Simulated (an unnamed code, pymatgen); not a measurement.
## Powder pattern of TiSi2P3Rh

```
sample
1.0
    4.7268418700     0.0000000000     0.0000000000
   -0.7373119800     5.0222128900     0.0000000000
   -1.9978192100    -2.2317452000     4.9687817700
Rh Ti P Si
1 1 3 2
Direct
0.04363000 0.01146000 0.51067000
0.74826000 0.17890000 0.79333000
0.12479000 0.67187000 0.11091000
0.29458000 0.87695000 0.86762000
0.77452000 0.20610000 0.22116000
0.58690000 0.60658000 0.34752000
0.41892000 0.48202000 0.64649000
```

A made-up structure: cell and coordinates come from a PBE relaxation of a made-up starting structure.

Give the powder pattern for Cu Kα (mean) X-rays, λ = 1.54184 Å, 2θ from 0° to 35° (all lines; no thermal factor).

```csv
2θ (°),d (Å),I,hkl
17.851,4.9688,52.9,001
19.375,4.5813,58.6,010
20.280,4.3789,59.0,0 1 -1
20.933,4.2438,27.4,100
21.056,4.2192,40.1,1 0 -1
24.060,3.6989,3.5,1 -1 0
27.916,3.1960,17.0,1 1 -1
29.593,3.0187,87.8,-1 1 1
30.639,2.9179,89.3,1 -1 1
31.523,2.8381,9.2,011
32.689,2.7395,100.0,110
33.020,2.7128,3.5,101
33.242,2.6952,16.3,0 1 -2
33.263,2.6935,47.9,1 0 -2
33.967,2.6392,8.0,1 1 -2
```

The strongest lines are 110 at 32.69°, 1 -1 1 at 30.64° and -1 1 1 at 29.59°. These are simulated lines (pymatgen; kinematic powder X-ray diffraction, neutral independent atoms without anomalous dispersion, Lorentz-polarisation factor of an unpolarised beam without monochromator).

Intensity goes as |F|² × multiplicity × Lorentz-polarisation factor, with F = Σ f exp(−B s²) × Σ exp 2πi(hx + ky + lz) over the elements, s = sin θ/λ (f in electrons):

| hkl | s (Å⁻¹) | Rh: f·T × phase sum | Ti: f·T × phase sum | P: f·T × phase sum | Si: f·T × phase sum | abs F | m | LP | I |
| --- | --- | --- | --- | --- | --- | --- | --- | --- | --- |
| 110 | 0.183 | 36.81 × (0.94+0.34i) | 16.60 × (0.90-0.44i) | 10.76 × (1.75-0.20i) | 10.03 × (1.16+0.35i) | 80.3 | 2 | 22.5 | 100.0 |
| 101 | 0.184 | 36.71 × (-0.94-0.33i) | 16.54 × (-0.97-0.26i) | 10.71 × (1.61+1.82i) | 10.00 × (1.83) | 15.3 | 2 | 22.0 | 3.5 |
| 0 1 -1 | 0.114 | 40.89 × (-1.00) | 18.89 × (-0.75+0.66i) | 12.70 × (1.07-0.41i) | 11.73 × (0.45+0.14i) | 37.2 | 2 | 61.6 | 59.0 |

For 110, |F| is 76 % of what all atoms in phase would give; for 101 it is 14 %.

Predict the lines for neutrons of λ = 2.41 Å, 0° to 55° (lines of intensity 1 or more), with isotropic B of 0.59 Å² (Rh), 0.68 Å² (Ti), 0.77 Å² (P) and 0.83 Å² (Si).

| 2θ (°) | d (Å) | I | hkl |
| --- | --- | --- | --- |
| 28.070 | 4.9688 | 33.1 | 001 |
| 30.499 | 4.5813 | 26.1 | 010 |
| 31.946 | 4.3789 | 11.7 | 0 1 -1 |
| 32.991 | 4.2438 | 25.8 | 100 |
| 33.190 | 4.2192 | 55.4 | 1 0 -1 |
| 38.025 | 3.6989 | 3.7 | 1 -1 0 |
| 44.300 | 3.1960 | 31.8 | 1 1 -1 |
| 47.054 | 3.0187 | 100.0 | -1 1 1 |
| 48.783 | 2.9179 | 35.3 | 1 -1 1 |
| 50.248 | 2.8381 | 12.6 | 011 |
| 52.190 | 2.7395 | 43.0 | 110 |
| 52.743 | 2.7128 | 38.1 | 101 |
| 53.115 | 2.6952 | 25.7 | 0 1 -2 |
| 53.150 | 2.6935 | 8.1 | 1 0 -2 |
| 54.332 | 2.6393 | 32.7 | 1 1 -2 |

The strongest lines are -1 1 1 at 47.05°, 1 0 -1 at 33.19° and 110 at 52.19°. These are simulated lines (pymatgen; kinematic powder neutron diffraction, constant wavelength, bound coherent scattering lengths of natural elements, Lorentz factor 1/(sin² θ cos θ), nuclear scattering alone).

Scattering powers: Rh Z = 45, b = 5.88 fm, Ti Z = 22, b = -3.438 fm, P Z = 15, b = 5.13 fm and Si Z = 14, b = 4.1491 fm. Ti scatters neutrons with a negative length.

Among the lines of one family that both lists hold, without thermal factors and against the in-phase sum, |F| of 101 gains most on going from X-rays to neutrons (I = 3.5 with X-rays, 38.1 with neutrons) and that of 1 0 -2 loses most (47.9 and 8.1); the two scales and wavelengths differ, so compare d, not 2θ.

Run times and hardware (TiSi2P3Rh), all on 4 threads of Arm Neoverse V1, shared host:

| program | run | level | atoms | k-mesh | cutoff | wall time |
| --- | --- | --- | --- | --- | --- | --- |
| pymatgen | X-ray powder pattern | – | – | – | – | 2 s |
| pymatgen | neutron powder pattern | – | – | – | – | 1.6 s |
| unnamed code | cell relaxation | PBE | 7 | 6×6×6 | 420 eV | 2.8 min |

[Logs are printed without paths, hosts, clocks, repeated set-up lines and the standing remarks that a program may print on its own settings, such as how far it seeks lower states.]

[A formula made up here can match a known compound.]
